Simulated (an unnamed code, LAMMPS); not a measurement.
# A ladder of settings on ionic liquid triethylsulfonium BF4- at 350 K (81 atoms), part 3 of 3

Aim: see how far forces, energy, pressure and gap of ionic liquid triethylsulfonium BF4- at 350 K (81 atoms) move when the settings change, and what each change costs. A setting counts as converged where the r.m.s. difference of forces stays under 1 % of the r.m.s. force.

unnamed code; Kohn-Sham DFT, PBE+D4, PAW (set soft_2), plane waves.

The cell: 18 C, 3 S, 45 H, 3 B and 12 F. The network of contacts between molecules at the start is that of the classical potential that made the cell. The density was typed from a rule of thumb and may lie off the real one at this temperature. Only the Γ point is sampled in the main run, in a cell whose shortest periodic width is 9 Å.

So far. Step 7 (Functional r2SCAN+D4 (500 eV)): Forces differ from the reference by 156 meV/Å r.m.s., 15 % of their size; the pressure by -1.7 GPa and the gap by +0.60 eV. It took 20 s and 9 cycles; the reference's time can't be set against it, since the two runs asked for unlike analyses. Step 8 (Cutoff 500 eV): Forces differ from the reference by 4.6 meV/Å r.m.s., 0.45 % of their size, within a tolerance of 1 %; the energy by -2.6 meV/atom.

## 9. Cutoff 200 eV

A lower cutoff means fewer plane waves; the question is what that does to the forces. It goes from 420 to 200 eV.

input.yaml reads:

```yaml
crystal:
  lattice:
    - [9.46121, 0.0, 0.0]
    - [0.0, 9.46121, 0.0]
    - [0.0, 0.0, 9.46121]
  atoms:
    [... the 81 atom lines of step 3 ...]
kpoints:
  mp_grid: { grid: [1, 1, 1] }
hamiltonian:
  xc: pbe
  dispersion: d4
scf:
  occupations: { method: fixed }
output:
  forces: true
  stress: true
  populations: intrinsic
  dos:
    method: { smearing: { sigma: 0.15 } }
    de: 0.1
    projected: { site_lists: { B: [B], C: [C], F: [F], H: [H], S: [S] } }
  eigenvalues: true
basis:
  ecutwfc: "200 eV"
```

The run is started by

```bash
$ dft run input.yaml --threads 4 --pin off --max-ram 8192MiB --backend cpu --events-out ev --progress --plain --runs-dir out
```

Numbers of over 12 decimals in the logs are rounded to 6 here.

Log:

```text
Warning: basis.ecutwfc = 200 eV is below the records' recommended 420 eV, and the density's cutoff is lower with it unless basis.ecutrho_ratio is high enough to keep the records' density cutoff: compare with a run at a higher cutoff
[...]
Crystal: 81 atoms, lattice volume = 846.915 Å³
Basis set: ecut = 200 eV, 5449 PW (Γ), exchange–correlation on 90×90×90 points (8 copies of the dense FFT grid, shifted against one another)
Bands: 195, of which v1, the nominal top of the filled ones, is band 114 counted from 1 (113 counted from 0)
Symmetry: 1 space group operations
[...]
k-points: 1
[...]
SCF iter   1: F=—  HF=-17972.636053 eV  |F-HF|=—  |Δ(HF+E_count)|=         —  Δρ=1.16e-1  dr2=3.92e1  ethr=1.77e-3  ⟨swp⟩=5.0  Hψ=676  notcnv=0  defer=77
[...]
SCF iter   9: F=-17957.988798 eV  HF=-17957.988798 eV  |F-HF|=5.20e-9  |Δ(HF+E_count)|=   2.05e-7  Δρ=2.90e-6  dr2=6.60e-8  ethr=4.39e-11  ⟨swp⟩=18.0  Hψ=1440  notcnv=0
SCF 1 converged in 9 iterations: F = -17957.988798 eV  dr2 = 6.60e-8
[...]
SCF converged after 9 iterations
Free energy (F): -17957.988798 eV
[...]
Internal energy: -17957.988798 eV  (E = F + TS)
E sigma→0 (E₀):  -17957.988798 eV
Fermi energy:    -1.330628 eV
[...]
--- Forces (eV/Å), atoms counted from 1 ---
  atom   1  C     -2.08310744     0.30864440    -0.48252519
  atom   2  C      0.87813730     2.54730195     2.37484502
  atom   3  S     -0.70488104     0.23058793    -1.14298720
  atom   4  C      0.62511863    -0.02678873     0.29481969
  atom   5  C      0.35775699    -0.28835284     2.07908098
  atom   6  C      1.01697159    -1.70009137    -1.13764553
  atom   7  C      0.35643420     0.83377419     3.57977386
  atom   8  H      0.11316055    -0.49161661     0.38382453
  atom   9  H      0.16605754    -0.38086826     0.07538075
  atom  10  H      0.02316916    -0.04748472     0.20305779
  atom  11  H      0.90282479    -1.34309467    -0.16367723
  atom  12  H     -0.62301094    -0.39434530    -1.71141418
  atom  13  H     -0.38743571     0.25081468     0.28294742
  atom  14  H     -0.11223356    -0.09440662     0.30055671
[...]
atom  80  F      0.83659538     1.04343683     1.30898670
  atom  81  F     -1.38564884     0.60185357    -1.97882622
  max |Σ_I F_I| component: 7.11e-4 eV/Å
--- Stress (GPa, compression-positive) ---
        4.654919       0.505272       0.963797
        0.505271       1.737861       1.108594
        0.963796       1.108593       1.469732
  P = ⅓ Tr σ = 2.6208 GPa (26.208 kbar)
--- Band table (eV) ---
[...]
--- intrinsic populations: 81 sites ---
  site symbol       q [e]
     0      C      4.5100
     1      C      4.4089
     2      S      5.3036
[...]
80      F      7.5026
  spilling = 0.000000 (of n_electrons = 228.000000)
```

The job ended after 3.9 s (4 threads of Arm Neoverse V2, shared host; peak memory 0.46 GiB; 14 s of CPU time).

The program notes that the cutoff lies under the one recommended for these potentials.

Forces differ from the reference by 440 meV/Å r.m.s., 43 % of their size, far over a tolerance of 1 %; the energy by +2077 meV/atom, the pressure by +1.0 GPa and the gap by +0.55 eV. The setting is coarser than the default on purpose.

## 10. Cost against change

Differences are against the plane-wave reference (Kohn-Sham DFT, PBE+D4, PAW (set soft_2), plane waves), whose r.m.s. force component is 1.03 eV/Å. Energies are set beside the reference only for runs with its functional, potentials and electron count. The program adds a Pulay correction for the finite basis to its stress, so pressure follows the cutoff otherwise than in a code without one. Times are for 4 threads of Arm Neoverse V2, shared host. The reference's time includes grids, which some other runs skip.

```csv
run,"Δ force, r.m.s. (meV/Å)",share of r.m.s. force (%),Δ energy (meV/atom),Δ pressure (GPa),Δ gap (eV),cycles,time,host memory (GiB)
reference,-,-,-,-,-,9,6.4 s,0.85
k-mesh 2×2×2,5.85,0.570,-0.158,-0.0064,-0.0116,9,36 s,3.6
"charge +1 (smearing 0.025 eV, spin polarised)",167,16.3,-,-,-,40,23 s,1.2
norm-conserving potentials (1320 eV),7.13,0.694,-,-0.0303,-0.0189,11,28 s,3.1
functional r2SCAN+D4 (500 eV),156,15.2,-,-1.73,0.598,9,20 s,2.2
cutoff 500 eV,4.58,0.446,-2.56,-0.0177,-5.0e-4,9,7.7 s,1.0
cutoff 200 eV,440,42.9,2077,1.01,0.551,9,3.9 s,0.46
```

## 11. What the reference run shows

With the settings judged, the reference run is read for its physics.

Length of the force by element:

```csv
element,coordination,atoms,mean length of the force (eV/Å),spread,least,most
B,all,3,2.67,0.738,1.99,3.69
C,all,18,2.03,1.14,0.223,4.48
F,all,12,1.62,0.608,0.615,2.42
H,all,45,1.14,0.783,0.188,3.68
S,all,3,2.05,0.510,1.53,2.74
```

Löwdin charges by element (they lack the spilled electrons, 0.033 e an atom on average):

```csv
element,coordination,atoms,mean charge (e),spread,least,most
B,all,3,0.881,0.0052,0.876,0.888
C,all,18,-0.391,0.0647,-0.478,-0.306
F,all,12,-0.394,0.0227,-0.428,-0.351
H,all,45,0.213,0.0237,0.163,0.264
S,all,3,0.725,0.0279,0.687,0.751
```

Density of states as counts of states in windows of 1 eV (from the Fermi level), total and the larger projections:

```csv
from (eV),to (eV),total,C p,F p,H s,S p
-10,-9,13.3,2.8,0.0,4.3,0.8
-9,-8,2.0,0.5,0.0,0.6,0.1
-8,-7,0.2,0.1,0.0,0.0,0.0
-7,-6,19.2,9.1,3.2,3.3,2.1
-6,-5,20.8,9.2,5.3,3.5,1.0
-5,-4,24.2,8.3,9.3,3.0,0.9
-4,-3,27.8,14.6,3.6,6.4,2.2
-3,-2,34.1,10.6,13.3,7.1,2.5
-2,-1,20.8,1.8,17.2,1.1,0.4
-1,0,13.5,0.1,13.2,0.0,0.0
0,1,1.5,0.0,1.4,0.0,0.0
1,3,0.0,0.0,0.0,0.0,0.0
3,4,5.3,1.6,0.0,0.4,1.9
4,5,6.7,2.0,0.0,0.5,2.5
```

The curve was stored every 0.100 eV, coarse against its broadening of 0.08 eV, so these counts are rough.

With fixed occupations the program's Fermi level is the highest filled level; weight inside the gap is the broadening of levels at its edges.

Between -24 and -10 eV lie 51 more states.

The levels nearest the highest filled one (over half full), pooled over k-points and spins:

```csv
level less the highest filled one (eV),occupation
-0.957,2
-0.822,2
-0.767,2
-0.668,2
-0.278,2
0,2
3.43,0
3.79,0
3.94,0
4.16,0
4.22,0
4.58,0
```

Valence density in the bc plane at fractional x = 0.066, with atoms of S and C and H and F within 0.2 Å of it. It is the smooth field of the valence electrons, not physical close to the nuclei.

Ten steps, logarithmic in the rise over the least value, from '0' (0 e/Å³) to '9' (11 e/Å³), each cell a mean:
```
334444456654444310000000012
554433456643221100000000134
655322345542100000000001245
665311135531000012221001245
565310023321000135653100123
355310001100000258985200012
122100000000000258985200000
011111000000000135653100000
001222210000000012221000000
012444321111100000000000000
023555543221100000000000000
024544543221100000000000000
124554442211000000000011211
234444322110000000000023432
444432211100000000000124554
554432100000000000000024566
543332100000000000000013566
322221000000000000000013565
211110000011100000000013443
000000000134310000000001221
001111001256531000000000000
012332211356542100000000000
123444323456654310000000000
123444445555565420000000001
```
Columns run along b (9.5 Å), rows up along c (9.5 Å). Atoms in or near the plane, at fractional coordinates: S at (0.18, 0.51), C at (0.95, 0.32), C at (0.31, 0.95), C at (0.02, 0.87), H at (0.53, 0.00), H at (0.41, 0.15), H at (0.33, 0.84), H at (0.06, 0.77), F at (0.67, 0.74).

Electrostatic potential energy in the bc plane at fractional x = 0.066, with atoms of S and C and H and F within 0.2 Å of it. With pseudopotentials it is smooth inside the atoms' cores, unlike the true potential.

Ten even steps from '_' (-43 eV) to '@' (6 eV), each cell a mean:
```
%%####++==****..____==######++##@@@@@@@@@@@@@@@@@@@@%%
::--**########::____++%%@@@@@@@@@@@@@@@@@@@@@@@@@@%%**
____--##%%%%%%**====##@@@@@@@@@@@@@@@@@@@@@@@@@@%%##..
____==%%@@@@@@%%==..##@@@@@@@@@@@@@@@@@@@@@@@@@@%%##--
++::==%%@@@@@@%%##++%%@@@@@@@@@@@@**==##@@@@@@@@@@%%##
##....##@@@@@@@@@@@@@@@@@@@@@@@@##..__..##@@@@@@@@@@%%
%%####%%@@@@@@@@@@@@@@@@@@@@@@@@##..__::%%@@@@@@@@@@@@
@@@@@@@@@@@@@@@@@@@@@@@@@@@@@@@@@@##++##@@@@@@@@@@@@@@
@@@@@@%%%%%%%%@@@@@@@@@@@@@@@@@@@@@@@@@@@@@@@@@@@@@@@@
@@@@%%**====**%%%%@@@@@@@@@@@@@@@@@@@@@@@@@@@@@@@@@@@@
@@%%**::____::**%%%%@@@@@@@@@@@@@@@@@@@@@@@@@@@@@@@@@@
@@%%++........++%%%%@@@@@@@@@@@@@@@@@@@@@@@@@@@@@@@@@@
@@%%**--____::**%%%%@@@@@@@@@@@@@@@@@@@@@@@@@@%%%%@@@@
%%%%##**++++**%%%%@@@@@@@@@@@@@@@@@@@@@@@@@@%%**##%%%%
##**++**##%%%%%%@@@@@@@@@@@@@@@@@@@@@@@@@@@@%%##**++++
==**++**%%%%@@@@@@@@@@@@@@@@@@@@@@@@@@@@@@@@@@%%--____
==####%%%%%%@@@@@@@@@@@@@@@@@@@@@@@@@@@@@@@@@@%%--____
##%%%%%%%%%%@@@@@@@@@@@@@@@@@@@@@@@@@@@@@@@@@@%%++--==
%%@@@@@@@@@@@@@@@@@@@@%%@@@@@@@@@@@@@@@@@@@@@@%%**##%%
@@@@@@@@@@@@@@@@@@%%**==##@@@@@@@@@@@@@@@@@@@@@@%%%%@@
@@@@@@@@@@@@@@@@@@%%++..**%%@@@@@@@@@@@@@@@@@@@@@@@@@@
@@@@%%%%##%%%%@@@@%%**::--**%%@@@@@@@@@@@@@@@@@@@@@@@@
@@%%##++==**##%%%%##--____--##%%@@@@@@@@@@@@@@@@@@@@@@
%%%%**--::==**++--====....==..++%%@@@@@@@@@@@@@@@@@@@@
```
Columns run along b (9.5 Å; values clipped at the 3rd and 97th percentile), rows up along c (9.5 Å). Atoms in or near the plane, at fractional coordinates: S at (0.18, 0.51), C at (0.95, 0.32), C at (0.31, 0.95), C at (0.02, 0.87), H at (0.53, 0.00), H at (0.41, 0.15), H at (0.33, 0.84), H at (0.06, 0.77), F at (0.67, 0.74).

Mean Löwdin charges: B +0.88, C -0.39, F -0.39, H +0.21, S +0.73 e (they miss 1.2 % of the electrons, so they add up to more than the cell's charge).

## 12. Distances and neighbours

Bonds and neighbours are counted at the geometry of the runs.

Density 1.21 g/cm³, 10.46 Å³ an atom.

Pair distribution functions g(r), in bins of 0.2 Å:

```csv
r (Å),total,H-H,H-C,H-F,H-B,H-S,C-C
1.00,2.65,0.00,10.75,0.00,0.00,0.00,0.00
1.20,1.29,0.00,5.25,0.00,0.00,0.00,0.00
1.40,0.76,0.00,0.00,0.00,0.00,0.00,2.87
1.60,0.56,0.96,0.00,0.00,0.00,0.00,5.30
1.80,1.17,2.93,0.00,0.00,0.00,0.00,0.00
2.00,0.32,0.17,1.07,0.00,0.00,0.00,0.00
2.20,1.20,0.79,2.99,0.12,0.00,0.48,0.00
2.40,1.07,1.73,0.00,0.66,0.00,5.93,0.00
2.60,0.82,1.26,0.37,1.38,0.00,1.88,0.58
2.80,1.08,1.01,1.00,1.65,0.34,0.97,1.85
3.00,0.97,0.99,1.09,0.93,1.09,3.08,0.00
3.20,0.62,0.49,0.57,0.85,0.49,0.73,0.20
3.40,0.82,0.58,0.69,0.81,1.74,1.52,1.26
3.60,0.94,0.92,0.89,0.88,2.08,0.74,0.48
3.80,0.88,1.08,0.84,0.78,1.56,1.22,0.29
4.00,0.98,0.90,0.89,1.21,0.63,0.47,1.01
4.20,1.04,0.81,1.25,0.96,0.86,0.29,1.89
4.40,1.10,1.07,1.01,1.39,1.70,1.02,1.08
4.60,1.10,1.15,1.11,1.50,1.17,0.95,0.59
```

Bonds by pair of elements; cutoffs follow the first minimum of g(r), held within bounds set by covalent radii, and pairs that aren't listed don't count as bonded:

```csv
pair A-B,cutoff (Å),bonds,mean length (Å),spread (Å),shortest (Å),B about A,A about B
H-C,1.34,45,1.09,0.033,1.01,1,2.5
C-C,1.85,9,1.51,0.021,1.49,1,1
C-S,2.21,9,1.86,0.031,1.81,0.5,3
F-B,1.72,12,1.41,0.03,1.34,1,4
```

How many atoms have how many bonded neighbours:

```csv
element,mean,1,3,4
B,4,0,0,3
C,4,0,0,18
F,1,12,0,0
H,1,45,0,0
S,3,0,3,0
```

Bond angles (no mean is given where the spread exceeds 20°):

```csv
angle,count,mean (°),spread (°)
C-C-H,45,110,4.8
H-C-H,36,108,5.1
H-C-S,18,109,3.8
F-B-F,18,109,7.4
C-S-C,9,96.3,2.4
```

Counting bonds as in the table, all B atoms have 4, all C atoms have 4, all F atoms have 1 and all H atoms have 1 bonded neighbour. The C-C-H angle averages 110° with a spread of 5°.

The surroundings of S47, one of the 3 S atoms, nearest first, numbered as they follow in the input and with coordinates relative to it.

```csv
atom,x,y,z,distance (Å),bonds,Löwdin charge (e),Fx,Fy,Fz (eV/Å)
S47,0.00,0.00,0.00,0.00,3,0.74,-0.34,-0.93,1.17
C48,1.25,-0.76,1.06,1.81,4,-0.35,1.20,1.24,0.03
C46,-0.67,-1.62,-0.65,1.87,4,-0.31,-0.13,-0.15,-0.10
C50,-1.21,0.21,1.42,1.88,4,-0.31,-0.43,-0.32,0.65
H58,0.69,-1.50,1.53,2.25,1,0.23,-1.06,-1.58,1.41
H63,-2.17,0.17,0.90,2.36,1,0.20,-0.02,-0.16,0.19
H57,1.58,-0.05,1.82,2.41,1,0.22,-0.17,0.41,0.17
H62,-1.08,-0.70,2.05,2.42,1,0.23,-0.13,0.34,-0.48
H56,-0.97,-2.27,0.19,2.48,1,0.21,0.40,0.41,-0.02
H55,0.12,-2.15,-1.25,2.49,1,0.24,-0.47,0.73,0.50
H61,2.45,-0.72,-0.63,2.63,1,0.16,0.76,-0.77,0.67
C45,-1.85,-1.27,-1.52,2.71,4,-0.45,-1.45,-0.63,0.42
H54,-1.61,-0.44,-2.15,2.72,1,0.21,0.08,0.41,-1.01
C49,2.41,-1.33,0.32,2.77,4,-0.48,-2.67,1.11,-3.42
```

The column of bonds counts only the pairs H-C within 1.34 Å, C-C within 1.85 Å, C-S within 2.21 Å, F-B within 1.72 Å; other neighbours, such as metal atoms beside each other in a compound, aren't counted, and periodic images can show an atom twice.

## 13. What came out

| Property | Result |
| --- | --- |
| free energy per atom | -223.7802 eV/atom |
| pressure | 1.615 GPa |
| r.m.s. force component | 1.027 eV/Å |
| gap (highest filled to lowest empty level) | 3.429 eV |
| wall time of the 7 DFT runs | 2.1 min |

**Reading.** Tightening the reference moves its forces by 0.45 % with a cutoff of 500 eV and 0.57 % with the k-mesh 2×2×2, within the tolerance. Of the other numerical variants, cutoff 200 eV (43 %) lies over 1 %. Among the changes of functional, dispersion, potentials or spin set against this reference, functional r2SCAN+D4 (500 eV) moves the forces most, by 156 meV/Å r.m.s. (15 %).

In the run with charge +1 (smearing 0.025 eV, spin polarised): the cell holds a total moment of 0.996 μB. In the reference run: the highest filled and lowest empty levels differ by 3.43 eV (at Γ alone); a semilocal functional tends to put such gaps too low. In a disordered cell it changes from sample to sample and from frame to frame. Counting bonds as in the table, all B atoms have 4, all C atoms have 4, all F atoms have 1 and all H atoms have 1 bonded neighbour.

**Limits.** In the spin-polarised runs the search for a state of lower energy was switched off. The force components of 1.0 eV/Å r.m.s. come partly from thermal motion and partly from the difference between the classical potential and DFT, above all in bond lengths inside molecules. The pressure of 1.6 GPa is that of one thermal frame, in which the classical model's bond lengths enter as well as the volume, without the kinetic term and with the strain of bonds inside molecules. Charged cells carry a uniform neutralising background, with no correction for images.

[Logs are printed without paths, hosts, clocks, repeated set-up lines and the standing remarks that a program may print on its own settings, such as how far it seeks lower states.]

[Hosts, paths, dates, database ids (printed as entryN), source tags and the programs' standing remarks are cut or masked in the printed files.]
